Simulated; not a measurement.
# 1T-VS2 monolayer in a perpendicular field

What dipole does a perpendicular field induce in the 1T-VS2 monolayer? A positive field points along +c.

Method: plane-wave DFT, PBE+U-D3(BJ), built-in PAW.

### Step 1. Starting point

The cell holds 3 atoms: 2 S and 1 V. Cell: a = 3.170 Å, b = 3.170 Å, c = 21.248 Å, α = 90.0°, β = 90.0°, γ = 120.0°. Vacuum lies along c.

### Step 2. Relaxation

The starting cell is a guess, so the in-plane lattice and the atoms are relaxed first, with the slab cut off from its images along the normal. The program lengthens the vector along the normal by itself, so c and the volume that it reports differ from the typed ones.

The input, input.yaml:

```yaml
crystal:
  lattice:
    - [3.17, 0.0, 0.0]
    - [-1.585, 2.74530053, 0.0]
    - [0.0, 0.0, 21.2484923683]
  atoms:
    - { symbol: S, position: [0.6666666667, 0.3333333333, 0.4235594622] }
    - { symbol: V, position: [0.0, 0.0, 0.5], spin: 1.0 }
    - { symbol: S, position: [0.3333333333, 0.6666666667, 0.5764405378] }
  periodic: [true, true, false]
magnetization:
  spin_polarized: true
kpoints:
  mp_grid: { grid: [12, 12, 1] }
hamiltonian:
  xc: pbe
  dispersion: d3bj
  hubbard: { sites: [{ species: V, l: d, u_eff: 4.0 }] }
scf:
  occupations: { method: fermi_dirac, width: 0.05 }
  convergence: { dr2_threshold: 1.0e-09 }
relax:
  f_tol: 0.004
  max_steps: 90
  cell: {}
output:
  write_potential: true
  write_density: true
  volumetric_format: npy
```

Launch:

```sh
dft run input.yaml --threads 2 --pin off --max-ram 3072MiB --backend cpu --events-out ev --progress --plain --runs-dir out
```

Numbers of over 12 decimals in the logs are rounded to 6 here.

The program printed:

```text
Warning: crystal.periodic: the lattice vector that does not repeat stood 0.000° off the slab's normal, 21.248 Å along it as the deck builds it. The run solves the slab on a vector along the normal, 30.297 Å long, with every atom where it was (on the deck's vector they left 18.00 Å outside them, and the widest stretch free of ions among them is 1.62 Å). A fractional position that the run reports is one of the run's ce [...]
Warning: relax.cell: scf.convergence.dr2_threshold = 1e-9 eV is looser than the 1.70918209628e-10 eV advised for a relaxation that steers and ends on the stress (1e-10 eV for each atom of the cell: 3, times the square of relax.cell.stress_2d_tol = 0.05 N/m over 13.2 Å (the atoms' height at the walk's start and 5 Å past either face), 3.774e-2 GPa, over a crystal's default 0.05). What an SCF threshold leaves in a stress goes as its square root, and in the free energy as the threshold itself, and one threshold admits the most on a small cell: [figures from the program's tests cut] Set scf.convergence.dr2_threshold to 1.70918209628e-10 eV or tighter. [rest of the remark cut]
crystal.periodic: the lattice vector that does not repeat stood 0.000° off the slab's normal, 21.248 Å along it as the deck builds it. The run solves the slab on a vector along the normal, 30.297 Å long, with every atom where it was (on the deck's vector they left 18.00 Å outside them, and the widest stretch free of ions among them is 1.62 Å). A fractional position that the run reports is one of the run's cell, which [...]
S: projections on atomic orbitals take those of the free atom [Ne] 3s2 3p4, of charge +0.00 (hamiltonian.pseudopotentials.projection_atoms); the dataset's partial waves leave at most 1.6e-7 of an orbital's norm unspanned inside its sphere
V: projections on atomic orbitals take those of the free atom [Ne] 3s2 3p6 3d3 4s2, of charge +0.00 (hamiltonian.pseudopotentials.projection_atoms); the dataset's partial waves leave at most 5.8e-7 of an orbital's norm unspanned inside its sphere
Engine: dft, aarch64-unknown-linux-gnu
Pseudopotentials: kind: paw
Pseudopotential: S, paw, valence charge 6, recommended cutoff 420 eV (normal), S.paw
Pseudopotential: V, paw, valence charge 13, recommended cutoff 420 eV (normal), V.paw
Functional definition: PBE
  parameter kappa = 0.804
  parameter beta = 0.066725
  exchange = pbe_x(kappa = kappa, mu = beta*pi^2/3)
  correlation = pbe_c(beta = beta)
Crystal: 3 atoms, lattice volume = 263.663 Å³
Basis set: ecut = 420 eV, 5141 PW (Γ), exchange–correlation on 48×48×432 points (8 copies of the dense FFT grid, shifted against one another)
Bands: 17, of which v1, the nominal top of the filled ones, is band 13 counted from 1 (12 counted from 0)
Symmetry: 12 space group operations
Space group: P-3m1 (ITA 164), of the structure as read, at distance tolerance 6.4e-5 Å
Magnetic group: BNS 164.85 (UNI 1315), of the structure as read, at distance tolerance 6.4e-5 Å
k-points: 19 of 144
Non-local potential: S, projectors of the file, l = 0: 2, l = 1: 2, l = 2: 2
Non-local potential: V, projectors of the file, l = 0: 3, l = 1: 2, l = 2: 3, l = 3: 1
PAW form: soft (Blöchl's): semilocal exchange-correlation on the pseudo side does not see the compensation charge
PAW one-centre angular grid: S, 110 points (default); XC on 64 Gauss nodes
PAW one-centre angular grid: V, 590 points (default); XC on 64 Gauss nodes
Initial density: superposition of atomic densities (neutral atoms: chi_scale 0, normalization atom)
Starting moments: Σ|m| = 1 μB on 1 of 3 sites
Initial wavefunctions: pseudopotential atomic-orbital guess
Functional: x = pbe(κ = 0.804, μ = 0.219515), c = pbe(β = 0.066725)
SCF iter   1: F=—  HF=-4715.958924 eV  |F-HF|=—  |Δ(HF+E_count)|=         —  Δρ=2.05e-2 (↑1.86e-2 ↓2.05e-2)  dr2=4.91e0  dr2_m=2.26e-2  M=0.863 μB ∫|m|=1.271 μB  β_m=1.00  ethr=3.10e-3  ⟨swp⟩=14.6  Hψ=6084  notcnv=0
preconditioner: auto → none  [insulator: Δε(μ)=0.149 eV  Ē_g=7.676 eV  σ=0.050 eV  W_gap=0.57  n_scr=16 (ndim 8)  ℏωp=9.4 eV  f_vac=0.757  D(μ)=1.13/eV (n_scr^D=8)  ε∞_Penn≈2.5]
SCF iter   2: F=—  HF=-4716.808184 eV  |F-HF|=—  |Δ(HF+E_count)|=   8.49e-1  Δρ=4.91e-2 (↑4.91e-2 ↓1.86e-2)  dr2=2.36e1  dr2_m=6.47e-1  M=1.291 μB ∫|m|=2.204 μB  β_m=1.00  ethr=3.10e-3  ⟨swp⟩=4.4  Hψ=2071  notcnv=0  defer=1
SCF iter   3: F=—  HF=-4715.485755 eV  |F-HF|=—  |Δ(HF+E_count)|=    1.32e0  Δρ=9.51e-3 (↑9.51e-3 ↓4.63e-3)  dr2=6.07e-1  dr2_m=3.57e-2  M=1.087 μB ∫|m|=2.016 μB  β_m=0.30  ethr=3.10e-3  ⟨swp⟩=4.4  Hψ=1978  notcnv=0  defer=1
SCF iter   4: F=—  HF=-4715.509646 eV  |F-HF|=—  |Δ(HF+E_count)|=   2.39e-2  Δρ=3.42e-3 (↑3.42e-3 ↓2.76e-3)  dr2=6.13e-2  dr2_m=5.98e-3  M=1.119 μB ∫|m|=2.176 μB  β_m=1.00  ethr=2.43e-3  ⟨swp⟩=2.0  Hψ=1052  notcnv=0  defer=4
SCF iter   5: F=—  HF=-4715.595635 eV  |F-HF|=—  |Δ(HF+E_count)|=   8.60e-2  Δρ=6.36e-3 (↑6.36e-3 ↓8.88e-4)  dr2=1.55e-1  dr2_m=2.40e-2  M=1.225 μB ∫|m|=2.399 μB  β_m=1.00  ethr=2.45e-4  ⟨swp⟩=3.2  Hψ=1521  notcnv=0  defer=4
SCF iter   6: F=—  HF=-4715.637664 eV  |F-HF|=—  |Δ(HF+E_count)|=   4.20e-2  Δρ=2.57e-3 (↑2.57e-3 ↓6.50e-4)  dr2=2.69e-2  dr2_m=2.49e-3  M=1.231 μB ∫|m|=2.463 μB  β_m=1.00  ethr=2.45e-4  ⟨swp⟩=3.4  Hψ=1361  notcnv=0  defer=4
SCF iter   7: F=—  HF=-4715.706629 eV  |F-HF|=—  |Δ(HF+E_count)|=   6.90e-2  Δρ=5.92e-3 (↑5.92e-3 ↓2.57e-3)  dr2=2.82e-1  dr2_m=9.29e-3  M=1.136 μB ∫|m|=2.407 μB  β_m=0.30  ethr=1.08e-4  ⟨swp⟩=3.1  Hψ=1491  notcnv=0  defer=4
SCF iter   8: F=—  HF=-4715.712448 eV  |F-HF|=—  |Δ(HF+E_count)|=   5.82e-3  Δρ=3.08e-3 (↑3.08e-3 ↓8.38e-4)  dr2=1.59e-2  dr2_m=8.00e-3  M=1.295 μB ∫|m|=2.518 μB  β_m=1.00  ethr=1.08e-4  ⟨swp⟩=3.3  Hψ=1622  notcnv=0  defer=6
SCF iter   9: F=—  HF=-4715.747738 eV  |F-HF|=—  |Δ(HF+E_count)|=   3.53e-2  Δρ=2.48e-3 (↑2.48e-3 ↓5.89e-4)  dr2=3.13e-2  dr2_m=2.89e-3  M=1.341 μB ∫|m|=2.560 μB  β_m=1.00  ethr=6.38e-5  ⟨swp⟩=2.5  Hψ=1081  notcnv=0  defer=8
SCF iter  10: F=—  HF=-4715.780126 eV  |F-HF|=—  |Δ(HF+E_count)|=   3.24e-2  Δρ=2.31e-3 (↑2.31e-3 ↓7.67e-4)  dr2=2.58e-2  dr2_m=1.58e-3  M=1.356 μB ∫|m|=2.586 μB  β_m=1.00  ethr=6.38e-5  ⟨swp⟩=2.1  Hψ=860  notcnv=0  defer=8
SCF iter  11: F=—  HF=-4715.806703 eV  |F-HF|=—  |Δ(HF+E_count)|=   2.66e-2  Δρ=2.14e-3 (↑2.14e-3 ↓8.41e-4)  dr2=2.29e-2  dr2_m=1.08e-3  M=1.363 μB ∫|m|=2.606 μB  β_m=0.30  ethr=6.38e-5  ⟨swp⟩=1.9  Hψ=849  notcnv=0  defer=8
Mixer restart at iter 11: flushing history
[...]
SCF iter  28: F=-4716.007709 eV  HF=-4716.007709 eV  |F-HF|=1.86e-10  |Δ(HF+E_count)|=  9.66e-10  Δρ=2.20e-7 (↑2.20e-7 ↓1.92e-7)  dr2=3.73e-10  dr2_m=5.55e-11  M=1.010 μB ∫|m|=1.952 μB  ethr=4.00e-12  ⟨swp⟩=1.5  Hψ=2086  notcnv=0
SCF 1 converged in 28 iterations: F = -4716.007709 eV  dr2 = 3.73e-10
Symmetry: 4 space group operations
k-points: 43 of 144
Initial density: read from a saved state, or passed on in memory by an earlier SCF of this step, an earlier step, the calling program or the single point that the run made first
SCF iter   1: F=—  HF=-4715.772507 eV  |F-HF|=—  |Δ(HF+E_count)|=         —  Δρ=1.62e-2 (↑1.62e-2 ↓7.84e-5)  dr2=4.61e-1  dr2_m=1.74e-1  M=1.000 μB ∫|m|=1.571 μB  ethr=4.00e-6  ⟨swp⟩=1.0  Hψ=18652  notcnv=0
preconditioner: auto → none  [insulator: Δε(μ)=0.275 eV  Ē_g=7.406 eV  σ=0.050 eV  W_gap=0.55  n_scr=16 (ndim 8)  ℏωp=9.0 eV  f_vac=0.774  D(μ)=0.18/eV (n_scr^D=2)  ε∞_Penn≈2.5]
SCF iter   2: F=—  HF=-4715.995998 eV  |F-HF|=—  |Δ(HF+E_count)|=         —  Δρ=1.56e-3 (↑1.56e-3 ↓7.41e-4)  dr2=1.11e-2  dr2_m=1.13e-3  M=1.066 μB ∫|m|=1.813 μB  ethr=4.00e-6  ⟨swp⟩=1.1  Hψ=13445  notcnv=0
SCF iter   3: F=—  HF=-4716.005057 eV  |F-HF|=—  |Δ(HF+E_count)|=   9.06e-3  Δρ=2.13e-4 (↑2.13e-4 ↓1.23e-4)  dr2=5.81e-4  dr2_m=2.13e-5  M=1.035 μB ∫|m|=1.941 μB  ethr=4.00e-6  ⟨swp⟩=1.3  Hψ=5217  notcnv=0
SCF iter   4: F=—  HF=-4716.007700 eV  |F-HF|=—  |Δ(HF+E_count)|=   2.64e-3  Δρ=6.77e-5 (↑6.77e-5 ↓3.41e-5)  dr2=2.96e-5  dr2_m=2.16e-6  M=1.010 μB ∫|m|=1.948 μB  ethr=2.32e-6  ⟨swp⟩=1.2  Hψ=4354  notcnv=0
SCF iter   5: F=—  HF=-4716.007703 eV  |F-HF|=—  |Δ(HF+E_count)|=   3.36e-6  Δρ=1.66e-5 (↑1.66e-5 ↓1.02e-5)  dr2=5.53e-7  dr2_m=2.12e-7  M=1.010 μB ∫|m|=1.948 μB  ethr=1.19e-7  ⟨swp⟩=1.1  Hψ=4472  notcnv=0
SCF iter   6: F=—  HF=-4716.007708 eV  |F-HF|=—  |Δ(HF+E_count)|=   4.65e-6  Δρ=4.38e-6 (↑3.84e-6 ↓4.38e-6)  dr2=1.52e-7  dr2_m=3.02e-8  M=1.010 μB ∫|m|=1.951 μB  ethr=2.21e-9  ⟨swp⟩=1.0  Hψ=5154  notcnv=0
SCF iter   7: F=—  HF=-4716.007709 eV  |F-HF|=—  |Δ(HF+E_count)|=   6.86e-7  Δρ=2.21e-6 (↑1.73e-6 ↓2.21e-6)  dr2=5.11e-8  dr2_m=5.11e-9  M=1.010 μB ∫|m|=1.952 μB  ethr=6.07e-10  ⟨swp⟩=1.1  Hψ=5356  notcnv=0
SCF iter   8: F=—  HF=-4716.007709 eV  |F-HF|=—  |Δ(HF+E_count)|=   1.16e-7  Δρ=7.85e-7 (↑7.85e-7 ↓6.03e-7)  dr2=7.90e-9  dr2_m=2.88e-10  M=1.010 μB ∫|m|=1.952 μB  ethr=2.04e-10  ⟨swp⟩=1.1  Hψ=4962  notcnv=0
SCF iter   9: F=—  HF=-4716.007709 eV  |F-HF|=—  |Δ(HF+E_count)|=   1.57e-9  Δρ=2.24e-7 (↑2.24e-7 ↓1.47e-7)  dr2=5.72e-10  dr2_m=3.19e-11  M=1.010 μB ∫|m|=1.952 μB  ethr=4.00e-12  ⟨swp⟩=1.3  Hψ=5071  notcnv=0
SCF iter  10: F=-4716.007709 eV  HF=-4716.007709 eV  |F-HF|=2.00e-11  |Δ(HF+E_count)|=   1.31e-9  Δρ=1.03e-7 (↑7.13e-8 ↓1.03e-7)  dr2=5.79e-11  dr2_m=9.30e-12  M=1.010 μB ∫|m|=1.952 μB  ethr=2.29e-12  ⟨swp⟩=1.1  Hψ=4960  notcnv=0
SCF iter  11: F=-4716.007709 eV  HF=-4716.007709 eV  |F-HF|=7.73e-11  |Δ(HF+E_count)|=  3.64e-12  Δρ=1.04e-7 (↑7.14e-8 ↓1.04e-7)  dr2=5.74e-11  dr2_m=9.38e-12  M=1.010 μB ∫|m|=1.952 μB  ethr=1.00e-12  ⟨swp⟩=1.0  Hψ=5730  notcnv=0
SCF 2 converged in 11 iterations: F = -4716.007709 eV  dr2 = 5.74e-11
Initial wavefunctions: those read from a saved state, or passed on in memory by an earlier step or the calling program
iter 1 solved again at ethr=1.50e-12 eV; its pass at ethr=4.00e-6 eV (dr2=3.75e-10 eV) is discarded
SCF iter   1: F=—  HF=-4716.007709 eV  |F-HF|=—  |Δ(HF+E_count)|=         —  Δρ=2.20e-7 (↑2.20e-7 ↓1.91e-7)  dr2=3.73e-10  dr2_m=5.57e-11  M=1.010 μB ∫|m|=1.952 μB  ethr=1.50e-12  ⟨swp⟩=1.5  Hψ=13324  notcnv=0
preconditioner: auto → none  [insulator: Δε(μ)=0.214 eV  Ē_g=7.248 eV  σ=0.050 eV  W_gap=0.62  n_scr=16 (ndim 8)  ℏωp=9.0 eV  f_vac=0.774  D(μ)=0.17/eV (n_scr^D=2)  ε∞_Penn≈2.5]
SCF iter   2: F=—  HF=-4716.007708 eV  |F-HF|=—  |Δ(HF+E_count)|=   1.24e-7  Δρ=3.26e-6 (↑3.26e-6 ↓2.12e-6)  dr2=3.73e-8  dr2_m=9.05e-9  M=1.010 μB ∫|m|=1.952 μB  ethr=4.00e-6  ⟨swp⟩=1.0  Hψ=9974  notcnv=0
SCF iter   3: F=—  HF=-4716.007709 eV  |F-HF|=—  |Δ(HF+E_count)|=   1.25e-7  Δρ=6.37e-7 (↑6.37e-7 ↓4.75e-7)  dr2=1.01e-8  dr2_m=6.50e-11  M=1.010 μB ∫|m|=1.952 μB  ethr=3.61e-10  ⟨swp⟩=1.0  Hψ=3301  notcnv=0
SCF iter   4: F=-4716.007709 eV  HF=-4716.007709 eV  |F-HF|=3.09e-11  |Δ(HF+E_count)|=  5.06e-10  Δρ=1.41e-7 (↑1.41e-7 ↓8.37e-8)  dr2=1.05e-10  dr2_m=6.39e-12  M=1.010 μB ∫|m|=1.952 μB  ethr=4.00e-12  ⟨swp⟩=1.8  Hψ=3544  notcnv=0
a single-point calculation of the run's input, under the relaxation's own `scf.mixing.negative_modes` where the relaxation goes by `scf.lower_state_search: light` itself or types `scf.max_iter`, was made at the relaxed geometry, from the atoms, in 43 SCF iterations in all. It converged +106.6 meV from the relaxation's final energy, with moments (-0.18, 1.27, -0.18 Bohr magnetons, atom by atom), which does not count as lower, and the relaxation's result stands. No further magnetic order was relaxed to its end, and one can end lower (see `relax.adjacent_minimum`).
SCF converged after 6 iterations
Magnetization: 1.3085 μB (13.1542 up, 11.8458 down)
Absolute magnetization: 2.4341 μB (∫|ρ↑−ρ↓|, with the PAW one-centre terms)
Spin contamination: 0.3400 ħ² per cell (⟨S²⟩ above its minimum at these occupations)
Per-site moments (μB) at R_I (Å): [(-0.218338, 0.995025), (1.604670, 0.995025), (-0.218338, 0.995025)]
Free energy (F): -4716.114277 eV
Harris-Foulkes:  -4716.114277 eV  (|F-HF|=2.61e-8)
Internal energy: -4716.100143 eV  (E = F + TS)
E sigma→0 (E₀):  -4716.107210 eV
Entropy (-TS):   -0.014134 eV (-4.711 meV/atom)
Fermi energy:    -6.427094 eV
--- Per-component energies (eV) ---
  E_band       = -592.911369
  E_kinetic    = 546.292391
  E_local      = -38749.843585  (includes V_loc(G=0)·N_el)
  E_nonlocal   = 12.261790
  E_hartree    = 19072.572873
  E_xc         = -323.366204
  E_vxc        = -338.366473  (∫ρ·V_xc dr)
  E_hubbard    = 2.955139  (on-site DFT+U / exact-exchange correction)
  E_vhub       = -1.291062  (the Hubbard potential's part of the band-sum identity)
  E_paw        = -2313.328577  (= ΣΔE_a)
  E_vpaw       = -207.110680  (= ΣTr[D̂ρ^β])
  E_aug_tail   = 0.000278  (compensation charges beyond the density's cutoff)
  E_ewald      = 17037.166654
  E_disp       = -0.810900  (pairwise vdW)
  E_smearing   = -0.014134  (= −TS)
  E_closure    = 0.000000  (closes the sum)
  Σ components = -4716.114277   (vs F -4716.114277, Δ=0.00e0)
--- Forces (eV/Å), atoms counted from 1 ---
  atom   1  S      0.00000000    -0.00000000     0.00047940
  atom   2  V     -0.00000000     0.00000000     0.00000000
  atom   3  S     -0.00000000     0.00000000    -0.00047940
  max |Σ_I F_I| component: 1.16e-18 eV/Å
--- 2D stress c σ (N/m, compression-positive) ---
        0.036842      -0.000000       0.000000
        0.000000       0.036842       0.000000
        0.000000       0.000000       0.000000
  P = ½ c Tr σ = 0.0368 N/m
--- Band table (eV; the first three rows and the last of 38) ---
  k-point 0 ↑: bands = [... 9 lower, -8.0508, -8.0508, -7.4107, -5.4802, -5.4802, -4.8641, -2.6799, -2.6799]
  k-point 1 ↑: bands = [... 9 lower, -8.2493, -8.1507, -7.1661, -5.9281, -5.4749, -4.7055, -3.0060, -2.7534]
  k-point 2 ↑: bands = [... 9 lower, -8.5050, -8.3805, -6.9557, -6.6302, -5.5190, -4.5323, -3.5039, -2.8987]
  k-point 18 ↓: bands = [... 9 lower, -8.9573, -8.1603, -8.1603, -3.1542, -2.2865, -2.2865, -2.1686, -2.1686]
  the weakly bound empty levels are not read free of the cell's end (hubbard_term)
--- Relaxed structure (5 steps of the walk, 5 accepted, 1 SCFs on fresh bases) ---
  F+E_penalty+E_count = -4716.11427657 eV   max|allowed force component| = 4.794e-4 eV/Å   (the final SCF, on the basis selected at the relaxed cell)
  cell:  # Å, volume = 288.3674 Å³
    - [3.315187, 0.0, 0.0]
    - [-1.657594, 2.871036, 0.0]
    - [0.0, 0.0, 30.296985]
  atoms:
    - { symbol: S, position: [0.666667, 0.333333, 0.302215] }
    - { symbol: V, position: [0, 0, 0.350670] }
    - { symbol: S, position: [0.333333, 0.666667, 0.399125] }
```

The job ended after 5.1 min (2 threads of Arm Neoverse V2, shared host; peak memory 1.2 GiB).

Step by step:

| step | energy less that of the first step (eV) | largest force component (eV/Å) | volume (Å³) |
| --- | --- | --- | --- |
| 1 | 0.0000 | 0.9297 | 263.66 |
| 2 | -0.1943 | 0.0190 | 287.46 |
| 3 | -0.1944 | 0.0092 | 288.03 |
| 4 | -0.1945 | 0.0058 | 288.31 |
| 5 | -0.1945 | 0.0002 | 288.37 |
| 6* | -0.1958 | 0.0005 | 288.37 |
| 6* | -0.1958 | 0.0005 | 288.37 |

Relaxation steps marked * repeat the geometry before them on a plane-wave basis chosen anew for their cell, so energy and pressure can jump there.

| cell as run | before | after | change |
| --- | --- | --- | --- |
| a (Å) | 3.170 | 3.315 | +4.6 % |
| b (Å) | 3.170 | 3.315 | +4.6 % |

The atoms that moved most (Å, along periodic axes as changes of fractional coordinates times the final cell, across vacuum about the mean position):

| atom | dx | dy | dz | length |
| --- | --- | --- | --- | --- |
| S3 | 0.000 | 0.000 | -0.156 | 0.156 |
| S1 | 0.000 | 0.000 | 0.156 | 0.156 |

The relaxed structure:

```xyz
3
Lattice="3.3152 0.0000 0.0000 -1.6576 2.8710 0.0000 0.0000 0.0000 30.2970" Properties=species:S:1:pos:R:3
S     1.6576    0.9570    9.1562
V     0.0000    0.0000   10.6242
S     0.0000    1.9140   12.0923
```

Numbers from this step:

| Property | Result |
| --- | --- |
| energy at zero smearing | -4716.1072 eV |
| total moment | 1.308 μB |
| site moments | -0.2183, 1.605, -0.2183 μB |

Site moment by atom:

| atom | site moment (μB) |
| --- | --- |
| S1 | -0.22 |
| V2 | 1.60 |
| S3 | -0.22 |

The lattice constant a goes from 3.170 to 3.315 Å.

(Part 1 of 3 ends here.)

[Logs are printed without paths, hosts, clocks, repeated set-up lines and the standing remarks that a program may print on its own settings, such as how far it seeks lower states.]

[Hosts, paths, dates, database ids (printed as entryN), source tags and the programs' standing remarks are cut or masked in the printed files.]

[Maps of the electrostatic potential energy from the program leave out the sawtooth potential of an applied field or a dipole correction, so their vacuum need not be flat; planar profiles and work functions include it.]
